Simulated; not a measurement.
## Quasiparticle gap of Ge3F2 (fluorine-terminated (110) film, 3 layers)

Wanted: the gap of Ge3F2 (fluorine-terminated (110) film, 3 layers) with a many-body correction, and the time that it takes.

Method: PBEsol, then G0W0 on it, plane waves, PAW.

### 1. Set-up

The cell holds 10 atoms: 6 Ge and 4 F. Its edges and angles: a = 4.001 Å, b = 5.658 Å, c = 40.700 Å, α = 90.0°, β = 90.0°, γ = 90.0°. It derives from Ge. Vacuum lies along c.

The start is a generated structure, not a measured one. The Coulomb interaction is cut off across the vacuum.

The logs state that the PAW files were generated under PBE.

### 2. Relaxing the structure

The structure is relaxed first.

This step: DFT, PBEsol, plane waves, PAW; PAW set soft_1.

The input, input.yaml:

```yaml
crystal:
  lattice:
    - [4.000810168, 0.0, 0.0]
    - [0.0, 5.658, 0.0]
    - [0.0, 0.0, 40.7]
  atoms:
    - { symbol: Ge, position: [0.0, 0.0, 0.4508499977] }
    - { symbol: Ge, position: [0.0, 0.75, 0.5] }
    - { symbol: Ge, position: [0.5, 0.5, 0.5] }
    - { symbol: Ge, position: [0.5, 0.25, 0.4508499977] }
    - { symbol: Ge, position: [0.0, 0.0, 0.5491500023] }
    - { symbol: Ge, position: [0.5, 0.25, 0.5491500023] }
    - { symbol: F, position: [0.0, 0.827601046, 0.4169563619] }
    - { symbol: F, position: [0.5, 0.422398954, 0.4169563619] }
    - { symbol: F, position: [0.0, 0.827601046, 0.5830436381] }
    - { symbol: F, position: [0.5, 0.422398954, 0.5830436381] }
  periodic: [true, true, false]
kpoints:
  mp_grid: { grid: [6, 4, 1] }
hamiltonian:
  xc: pbesol
  pseudopotentials: { kind: paw, paw: { folder: soft_1 }, xc_functional: pbe }
scf:
  occupations: { method: fermi_dirac, width: 0.02 }
relax:
  f_tol: 0.02
  max_steps: 100
```

On the command line:

```bash
> dft run input.yaml --threads 3 --pin off --max-ram 92160MiB --backend cuda --events-out ev --progress --plain --runs-dir out --devices 1 --max-vram 13GiB
```

Numbers of over 12 decimals in the logs are rounded to 6 here.

Output:

```text
GPUs: using 1 of 1 available (devices: 1).
Engine: dft, x86_64-unknown-linux-gnu
Pseudopotentials: kind: paw
Pseudopotential: Ge, paw, valence charge 14, recommended cutoff 420 eV (normal), soft_1/Ge.paw
Pseudopotential: F, paw, valence charge 7, recommended cutoff 420 eV (normal), soft_1/F.paw
Functional definition: PBEsol
  exchange = pbesol_x
  correlation = pbesol_c
device memory: the entry about to start is reckoned to put 6.0 GiB on a device that reports 42.0 GiB free (of which the cap on the GPU budget leaves the run 13.0 GiB)
GPU FFT provider: cuFFT
GPU libraries: cuBLAS 13.8.2, cuFFT 12.4.0, cuSOLVER 12.3.4
Crystal: 10 atoms, lattice volume = 921.309 Å³
Basis set: ecut = 420 eV, 18095 PW (Γ), exchange–correlation on 54×80×576 points (8 copies of the dense FFT grid, shifted against one another)
Bands: 68, of which v1, the nominal top of the filled ones, is band 56 counted from 1 (55 counted from 0)
Symmetry: 8 space group operations
Space group: Pmma (ITA 51), of the structure as read, at distance tolerance 9.7e-5 Å
k-points: 12 of 24
Non-local potential: Ge, projectors of the file, l = 0: 2, l = 1: 2, l = 2: 3, l = 3: 1
Non-local potential: F, projectors of the file, l = 0: 2, l = 1: 2, l = 2: 1
PAW form: soft (Blöchl's): semilocal exchange-correlation on the pseudo side does not see the compensation charge
PAW frozen core: Ge, regenerated for the run's functional, and the local potential with it (the file was generated under x = pbe(κ = 0.804, μ = 0.219515), c = pbe(β = 0.066725))
PAW frozen core: F, regenerated for the run's functional, and the local potential with it (the file was generated under x = pbe(κ = 0.804, μ = 0.219515), c = pbe(β = 0.066725))
PAW one-centre angular grid: Ge, 590 points (default); XC on 64 Gauss nodes
PAW one-centre angular grid: F, 110 points (default); XC on 64 Gauss nodes
Initial density: superposition of atomic densities (neutral atoms: chi_scale 0, normalization atom)
Initial wavefunctions: pseudopotential atomic-orbital guess
GPU buffer pool allocated for 311040 grid points (all kernels)
GPU transforms: local potential and band sums: pruned to the plane-wave sphere, on 27×40×288
Functional: x = pbesol(κ = 0.804, μ = 0.123457), c = pbesol(β = 0.046)
SCF iter   1: F=—  HF=-28724.486770 eV  |F-HF|=—  |Δ(HF+E_count)|=         —  Δρ=3.45e-2  dr2=1.02e1  ethr=3.10e-3  ⟨swp⟩=9.0  Hψ=4037  notcnv=0  defer=16
preconditioner: auto → Resta (q_TF=auto, 1.920 Å⁻¹)  ε∞=1.4  [insulator: Δε(μ)=0.466 eV  Ē_g=21.455 eV  σ=0.020 eV  W_gap=1.00  n_scr=96 (ndim 8)  ℏωp=12.9 eV  f_vac=0.774  D(μ)=0.00/eV (n_scr^D=0)  ε∞_Penn≈1.4  vacuum switching on, ρ_ref=3.3e-2 e/Å³]
SCF iter   2: F=—  HF=-28722.857287 eV  |F-HF|=—  |Δ(HF+E_count)|=    1.63e0  Δρ=2.70e-2  dr2=4.84e0  ethr=3.10e-3  ⟨swp⟩=4.4  Hψ=1860  notcnv=0  defer=64
SCF iter   3: F=—  HF=-28721.996440 eV  |F-HF|=—  |Δ(HF+E_count)|=   8.61e-1  Δρ=8.46e-3  dr2=5.85e-1  ethr=3.10e-3  ⟨swp⟩=4.1  Hψ=1607  notcnv=0  defer=60
SCF iter   4: F=—  HF=-28721.924483 eV  |F-HF|=—  |Δ(HF+E_count)|=   7.20e-2  Δρ=2.79e-3  dr2=1.02e-1  ethr=5.22e-4  ⟨swp⟩=3.8  Hψ=1446  notcnv=0  defer=64
SCF iter   5: F=—  HF=-28721.908875 eV  |F-HF|=—  |Δ(HF+E_count)|=   1.56e-2  Δρ=7.69e-4  dr2=6.17e-3  ethr=9.07e-5  ⟨swp⟩=3.9  Hψ=1265  notcnv=0  defer=64
SCF iter   6: F=—  HF=-28721.908231 eV  |F-HF|=—  |Δ(HF+E_count)|=   6.44e-4  Δρ=2.26e-4  dr2=2.38e-4  ethr=5.51e-6  ⟨swp⟩=3.0  Hψ=1327  notcnv=0  defer=64
SCF iter   7: F=—  HF=-28721.908274 eV  |F-HF|=—  |Δ(HF+E_count)|=   4.36e-5  Δρ=4.83e-5  dr2=2.66e-5  ethr=2.12e-7  ⟨swp⟩=3.4  Hψ=1637  notcnv=0  defer=64
SCF iter   8: F=-28721.908276 eV  HF=-28721.908277 eV  |F-HF|=3.00e-7  |Δ(HF+E_count)|=   2.52e-6  Δρ=9.70e-6  dr2=7.35e-7  ethr=8.93e-9  ⟨swp⟩=6.0  Hψ=3354  notcnv=0
SCF 1 converged in 8 iterations: F = -28721.908276 eV  dr2 = 7.35e-7
  greatest PAW one-centre occupation: 0.999 electrons in one spin orbital (limit 2), on the Ge atom at site 5 (counted from 0), in its partial waves of l = 2
relax step   1: F+E_penalty+E_count = -28721.90827643 eV  Δ(F+E_penalty+E_count) = +0.000e0 eV  max|allowed force component| = 1.282e0 eV/Å  Δτ_max = 0.0000 Å  (8 SCF iters, dr2 threshold 1.00e-5 eV, accepted)
[...]
relax step   2: F+E_penalty+E_count = -28722.02117639 eV  Δ(F+E_penalty+E_count) = -1.129e-1 eV  max|allowed force component| = 5.641e-1 eV/Å  Δτ_max = 0.1544 Å  (6 SCF iters, dr2 threshold 1.00e-4 eV, accepted)
[...]
relax step   3: F+E_penalty+E_count = -28722.05953330 eV  Δ(F+E_penalty+E_count) = -3.836e-2 eV  max|allowed force component| = 3.575e-1 eV/Å  Δτ_max = 0.1947 Å  (6 SCF iters, dr2 threshold 1.99e-5 eV, accepted)
[...]
relax step   4: F+E_penalty+E_count = -28722.08435846 eV  Δ(F+E_penalty+E_count) = -2.483e-2 eV  max|allowed force component| = 2.857e-2 eV/Å  Δτ_max = 0.0829 Å  (6 SCF iters, dr2 threshold 2.48e-5 eV, accepted)
[...]
relax step   5: F+E_penalty+E_count = -28722.08435873 eV  Δ(F+E_penalty+E_count) = -2.732e-7 eV  max|allowed force component| = 2.852e-2 eV/Å  Δτ_max = 0.0000 Å  (3 SCF iters, accepted)
[...]
relax step   6: F+E_penalty+E_count = -28722.08483032 eV  Δ(F+E_penalty+E_count) = -4.716e-4 eV  max|allowed force component| = 4.327e-3 eV/Å  Δτ_max = 0.0119 Å  (6 SCF iters, accepted)
SCF converged after 6 iterations
Free energy (F): -28722.084830 eV
Harris-Foulkes:  -28722.084830 eV  (|F-HF|=1.51e-8)
Internal energy: -28722.084830 eV  (E = F + TS)
E sigma→0 (E₀):  -28722.084830 eV
Entropy (-TS):   -0.000000 eV (-0.000 meV/atom)
Fermi energy:    -6.493288 eV
--- Per-component energies (eV) ---
  E_band       = -2656.150437
  E_kinetic    = 1341.988935
  E_local      = -397616.987504  (includes V_loc(G=0)·N_el)
  E_nonlocal   = 1672.260811
  E_hartree    = 197386.747249
  E_xc         = -725.719294
  E_vxc        = -776.898585  (∫ρ·V_xc dr)
  E_paw        = -12632.059522  (= ΣΔE_a)
  E_vpaw       = -2049.988726  (= ΣTr[D̂ρ^β])
  E_aug_tail   = 0.002899  (compensation charges beyond the density's cutoff)
  E_ewald      = 181846.004198
  E_core_change = 5.677397  (= ΣΔE_core)
  E_smearing   = -0.000000  (= −TS)
  E_closure    = 0.000000  (closes the sum)
  Σ components = -28722.084830   (vs F -28722.084830, Δ=0.00e0)
--- Forces (eV/Å), atoms counted from 1 ---
  atom   1  Ge    -0.00000000    -0.00432652     0.00045926
  atom   2  Ge    -0.00000000     0.00357330     0.00000000
  atom   3  Ge     0.00000000    -0.00357330    -0.00000000
  atom   4  Ge     0.00000000     0.00432652     0.00045926
  atom   5  Ge    -0.00000000    -0.00432652    -0.00045926
  atom   6  Ge     0.00000000     0.00432652    -0.00045926
  atom   7  F     -0.00000000    -0.00064133    -0.00162721
  atom   8  F      0.00000000     0.00064133    -0.00162721
  atom   9  F     -0.00000000    -0.00064133     0.00162721
  atom  10  F      0.00000000     0.00064133     0.00162721
  max |Σ_I F_I| component: 3.47e-18 eV/Å
--- Relaxed structure (6 steps of the walk, 6 accepted, 0 SCFs on fresh bases) ---
  F+E_penalty+E_count = -28722.08483032 eV   max|allowed force component| = 4.327e-3 eV/Å
  cell:  # Å, volume = 921.3090 Å³
    - [4.000810168, 0.0, 0.0]
    - [0.0, 5.658, 0.0]
    - [0.0, 0.0, 40.7]
  atoms:
    - { symbol: Ge, position: [0, 0.00313411, 0.451040] }
    - { symbol: Ge, position: [0, 0.749380, 0.500000] }
    - { symbol: Ge, position: [0.5, 0.500620, 0.500000] }
    - { symbol: Ge, position: [0.5, 0.246866, 0.451040] }
    - { symbol: Ge, position: [0, 0.00313411, 0.548960] }
    - { symbol: Ge, position: [0.5, 0.246866, 0.548960] }
    - { symbol: F, position: [0, 0.818914, 0.416733] }
    - { symbol: F, position: [0.5, 0.431086, 0.416733] }
    - { symbol: F, position: [0, 0.818914, 0.583267] }
    - { symbol: F, position: [0.5, 0.431086, 0.583267] }
```

The job ended after 15 s (1 × NVIDIA H100 80GB HBM3 (shared by 6 runs) with 3 threads of AMD EPYC 7R13 (Zen 3), shared host; peak memory 1.1 GiB).

The steps of the relaxation:

```csv
step,energy less that of the first step (eV),largest force component (eV/Å)
1,0.0000,1.2820
2,-0.1129,0.5641
3,-0.1513,0.3575
4,-0.1761,0.0286
5,-0.1761,0.0285
6,-0.1766,0.0043
```

Forces are held to the 8 operations that the run works with; a distortion that breaks them can't arise in this run.

The atoms that moved most (Å):

```csv
atom,dx,dy,dz,length
F8,0.000,0.049,-0.009,0.050
F10,0.000,0.049,0.009,0.050
F9,0.000,-0.049,0.009,0.050
F7,0.000,-0.049,-0.009,0.050
Ge4,0.000,-0.018,0.008,0.019
Ge6,0.000,-0.018,-0.008,0.019
Ge1,0.000,0.018,0.008,0.019
Ge5,0.000,0.018,-0.008,0.019
```

Final coordinates:

```cif
data_structure
_symmetry_space_group_name_H-M 'P 1'
_symmetry_Int_Tables_number 1
_cell_length_a 4.0008
_cell_length_b 5.6580
_cell_length_c 40.7000
_cell_angle_alpha 90.000
_cell_angle_beta 90.000
_cell_angle_gamma 90.000
_cell_volume 921.31
loop_
_atom_site_label
_atom_site_type_symbol
_atom_site_fract_x
_atom_site_fract_y
_atom_site_fract_z
_atom_site_occupancy
Ge1 Ge 0.00000 0.00313 0.45104 1
Ge2 Ge 0.00000 0.74938 0.50000 1
Ge3 Ge 0.50000 0.50062 0.50000 1
Ge4 Ge 0.50000 0.24687 0.45104 1
Ge5 Ge 0.00000 0.00313 0.54896 1
Ge6 Ge 0.50000 0.24687 0.54896 1
F7 F 0.00000 0.81891 0.41673 1
F8 F 0.50000 0.43109 0.41673 1
F9 F 0.00000 0.81891 0.58327 1
F10 F 0.50000 0.43109 0.58327 1
```

### 3. The PBEsol band structure

Levels along a band path and on the mesh show where this functional puts the band edges.

The cell differs from the one that the last finished run ended in (c 40.700 → 36.800 Å).

The input, input.yaml:

```yaml
crystal:
  lattice:
    - [4.000810168, 0.0, 0.0]
    - [0.0, 5.658, 0.0]
    - [0.0, 0.0, 36.8]
  atoms:
    - { symbol: Ge, position: [0.0, 0.0031341128, 0.4458517281] }
    - { symbol: Ge, position: [0.0, 0.7493803981, 0.5] }
    - { symbol: Ge, position: [0.5, 0.5006196019, 0.5] }
    - { symbol: Ge, position: [0.5, 0.2468658872, 0.4458517281] }
    - { symbol: Ge, position: [0.0, 0.0031341128, 0.5541482719] }
    - { symbol: Ge, position: [0.5, 0.2468658872, 0.5541482719] }
    - { symbol: F, position: [0.0, 0.8189139309, 0.4079086255] }
    - { symbol: F, position: [0.5, 0.4310860691, 0.4079086255] }
    - { symbol: F, position: [0.0, 0.8189139309, 0.5920913745] }
    - { symbol: F, position: [0.5, 0.4310860691, 0.5920913745] }
  periodic: [true, true, false]
kpoints:
  mp_grid: { grid: [6, 4, 1] }
  band_path:
    path: [[0, 0, 0], [0.5, 0, 0], [0.5, 0.5, 0], [0, 0.5, 0], [0, 0, 0]]
    npoints: 10
hamiltonian:
  xc: pbesol
  pseudopotentials: { kind: paw, paw: { folder: soft_1 }, xc_functional: pbe }
scf:
  occupations: { method: fermi_dirac, width: 0.02 }
  n_extra_bands: 7
output:
  eigenvalues: true
  forces: true
  stress: true
  write_density: true
  write_potential: true
  elf: true
  volumetric_format: npy
```

Output:

```text
[...]
GPUs: using 1 of 1 available (devices: 1).
[...]
GPU FFT provider: cuFFT
GPU libraries: cuBLAS 13.8.2, cuFFT 12.4.0, cuSOLVER 12.3.4
Crystal: 10 atoms, lattice volume = 833.026 Å³
Basis set: ecut = 420 eV, 16365 PW (Γ), exchange–correlation on 54×80×500 points (8 copies of the dense FFT grid, shifted against one another)
Bands: 63, of which v1, the nominal top of the filled ones, is band 56 counted from 1 (55 counted from 0)
Symmetry: 8 space group operations
[...]
k-points: 12 of 24
[...]
GPU buffer pool allocated for 270000 grid points (all kernels)
[...]
SCF iter   1: F=—  HF=-28724.861541 eV  |F-HF|=—  |Δ(HF+E_count)|=         —  Δρ=3.64e-2  dr2=1.10e1  ethr=3.10e-3  ⟨swp⟩=10.0  Hψ=3842  notcnv=0
[...]
SCF iter   9: F=-28722.084811 eV  HF=-28722.084811 eV  |F-HF|=2.16e-8  |Δ(HF+E_count)|=   9.76e-8  Δρ=2.95e-6  dr2=3.20e-8  ethr=8.93e-11  ⟨swp⟩=23.2  Hψ=9430  notcnv=0
SCF 1 converged in 9 iterations: F = -28722.084811 eV  dr2 = 3.20e-8
  Residual-converged pass: ⟨swp⟩=1.2  Hψ=825  notcnv=0  max |occ|·‖R‖ = 7.0e-9 eV (tolerance 1.0e-8 eV)  dr2=3.20e-8  dr2_onsite=1.04e-8  max |Δocc| = 9.8e-18
[...]
NSCF: frozen V_eff on 41 k-points
WARN: The output density's exchange-correlation potential varies sharply where the density is thin. Do not read a vacuum level from v_tot or v_xc, or from such a field of the output density. On a cell that repeats whose density bears no net charge and no dipole along the vacuum's axis use v_es (v_loc + v_h of the components); under efield.dipole_correction with no amplitude use v_es + v_field, which holds any externa [...]
SCF converged after 9 iterations
Free energy (F): -28722.084811 eV
[...]
Internal energy: -28722.084811 eV  (E = F + TS)
E sigma→0 (E₀):  -28722.084811 eV
Entropy (-TS):   -0.000000 eV (-0.000 meV/atom)
Fermi energy:    -6.493201 eV
[...]
--- Forces (eV/Å), atoms counted from 1 ---
  atom   1  Ge    -0.00000000    -0.00434100     0.00051869
  atom   2  Ge    -0.00000000     0.00358689    -0.00000000
  atom   3  Ge     0.00000000    -0.00358689     0.00000000
  atom   4  Ge     0.00000000     0.00434100     0.00051869
  atom   5  Ge    -0.00000000    -0.00434100    -0.00051869
  atom   6  Ge     0.00000000     0.00434100    -0.00051869
  atom   7  F     -0.00000000    -0.00054717    -0.00165421
  atom   8  F      0.00000000     0.00054717    -0.00165421
  atom   9  F     -0.00000000    -0.00054717     0.00165421
  atom  10  F      0.00000000     0.00054717     0.00165421
  max |Σ_I F_I| component: 1.08e-19 eV/Å
--- 2D stress c σ (N/m, compression-positive) ---
        2.468215      -0.000000       0.000000
       -0.000000       0.641517       0.000000
        0.000000       0.000000       0.000000
  P = ½ c Tr σ = 1.5549 N/m
--- Band table (eV; the first three rows and the last of 12) ---
  k-point 0: bands = [... 52 lower, -8.9410, -8.5661, -7.5463, -6.7891, -5.8454, -5.5659, -5.0100, -4.6423, ... 3 higher]
  k-point 1: bands = [... 52 lower, -8.7417, -8.3139, -7.5073, -7.2605, -6.1759, -5.2364, -5.2256, -4.3365, ... 3 higher]
  k-point 2: bands = [... 52 lower, -8.3532, -7.8685, -7.6219, -7.4681, -6.1743, -5.5424, -5.0362, -4.1344, ... 3 higher]
  k-point 11: bands = [... 52 lower, -8.8097, -8.8097, -8.7033, -8.7033, -5.2587, -5.2587, -3.3545, -3.3545, ... 3 higher]
```

It took 10 s on 1 × NVIDIA H100 80GB HBM3 (shared by 6 runs) with 3 threads; peak memory 1.4 GiB; 14 s of CPU time.

Numbers from this step:

```
filled bands                    : 56
gap                             : 0.5809 eV
valence top at                  : Γ
conduction bottom at            : k = (0.000, 0.350, 0.000)
least direct gap                : 0.9390 eV
cell height                     : 36.8 Å
thickness between outer atoms   : 6.778 Å
ionisation potential (top face) : 6.789 eV
electron affinity (top face)    : 6.208 eV
```

Over mesh and path the gap is 0.581 eV, from k = Γ to k = (0.000, 0.350, 0.000). The least direct gap found is 0.939 eV, at k = (0.000, 0.100, 0.000). The program's warnings for this run: xc potential rough in thin density.

The electronic bands at the labelled points (eV, zero at the top of the highest nominally filled band):

```csv
point,band 53,band 54,band 55,band 56,band 57,band 58,band 59,band 60
Γ,-2.15,-1.78,-0.76,0.00,0.94,1.22,1.78,2.15
halfway,-2.72,-2.07,-1.83,-1.62,1.20,2.27,2.45,3.63
X,-2.80,-2.80,-1.62,-1.62,1.67,1.67,2.31,2.31
halfway,-2.32,-2.32,-1.84,-1.84,1.65,1.65,2.88,2.88
S,-2.02,-2.02,-1.91,-1.91,1.53,1.53,3.43,3.43
halfway,-2.55,-2.34,-1.21,-1.11,1.54,2.37,2.98,3.25
Y,-1.56,-1.08,-0.83,-0.68,0.61,1.25,1.75,2.65
halfway,-1.95,-1.52,-0.72,-0.47,0.61,1.55,1.56,2.45
Γ,-2.15,-1.78,-0.76,0.00,0.94,1.22,1.78,2.15
```

Valence density in the cb plane at fractional x = 0.000, with atoms of Ge and F within 0.2 Å of it. It is the smooth field of the valence electrons, not physical close to the nuclei.

Ten steps, logarithmic in the rise over the least value, from '0' (0 e/Å³) to '9' (37 e/Å³), each cell a mean:
```
00000000000000000002222686211111126862221000
00000000000000000014653232212222122323564100
00000000000000000025763111124774111113675200
00000000000000000014652100115995110012564100
00000000000000000001221000014773100001221000
00000000000000000000000000001221000000000000
00000000000000000000000000000110000000000000
00000000000000000000000000000000000000000000
00000000000000000000000000000000000000000000
00000000000000000000000000000000000000000000
00000000000000000000000000000000000000000000
00000000000000000000000010000000000100000000
00000000000000000000001121100000011211000000
00000000000000000000002565200000025651000000
00000000000000000000013898310000138972100000
```
Columns run along c (16.0 Å, from fractional 0.21 to 0.64 of the cell), rows up along b (5.7 Å). Atoms in or near the plane, at fractional coordinates: Ge at (0.45, 0.00), Ge at (0.50, 0.75), Ge at (0.55, 0.00), F at (0.41, 0.82), F at (0.59, 0.82).

Electrostatic potential energy in the cb plane at fractional x = 0.000, with atoms of Ge and F within 0.2 Å of it. With pseudopotentials it is smooth inside the atoms' cores, unlike the true potential.

Values in eV, 8 rows by 16 columns, each cell a mean:
```
  0  -9 -24 -28 -17 -17 -17 -28 -24  -9   0   0   0   0   0   0
  0 -17 -25 -11 -17 -27 -17 -11 -25 -17   0   0   0   0   0   0
  0  -3  -6  -3 -14 -28 -14  -3  -6  -3   0   0   0   0   0   0
  0   0  -1  -3  -5 -11  -5  -3  -1   0   0   0   0   0   0   0
  0   0  -1  -3  -4  -4  -4  -3  -1   0   0   0   0   0   0   0
  0  -1  -3  -5  -4  -4  -4  -5  -3  -1   0   0   0   0   0   0
  0  -2  -7 -18  -8  -4  -8 -18  -7  -2   0   0   0   0   0   0
  0  -2 -16 -27 -17  -5 -17 -27 -16  -2   0   0   0   0   0   0
```
Columns run along c (16.0 Å, from fractional 0.36 to 0.79 of the cell; values clipped at the 3rd and 97th percentile), rows up along b (5.7 Å). Atoms in or near the plane, at fractional coordinates: Ge at (0.45, 0.00), Ge at (0.50, 0.75), Ge at (0.55, 0.00), F at (0.41, 0.82), F at (0.59, 0.82).

(Continued in part 2 of 2.)

[Paths, hosts, dates, memory and timing lines, banners, echoed tables and standing remarks are left out of the program output.]

[Logs are printed without paths, hosts, clocks, repeated set-up lines and the standing remarks that a program may print on its own settings, such as how far it seeks lower states.]

[Runs of the session that timed out or met a known fault of the program may be left out.]

[Cells called generated may have been cut or substituted from an entry of the Crystallography Open Database or the Materials Project.]

[Hosts, paths, dates, database ids (printed as entryN), source tags and the programs' standing remarks are cut or masked in the printed files.]
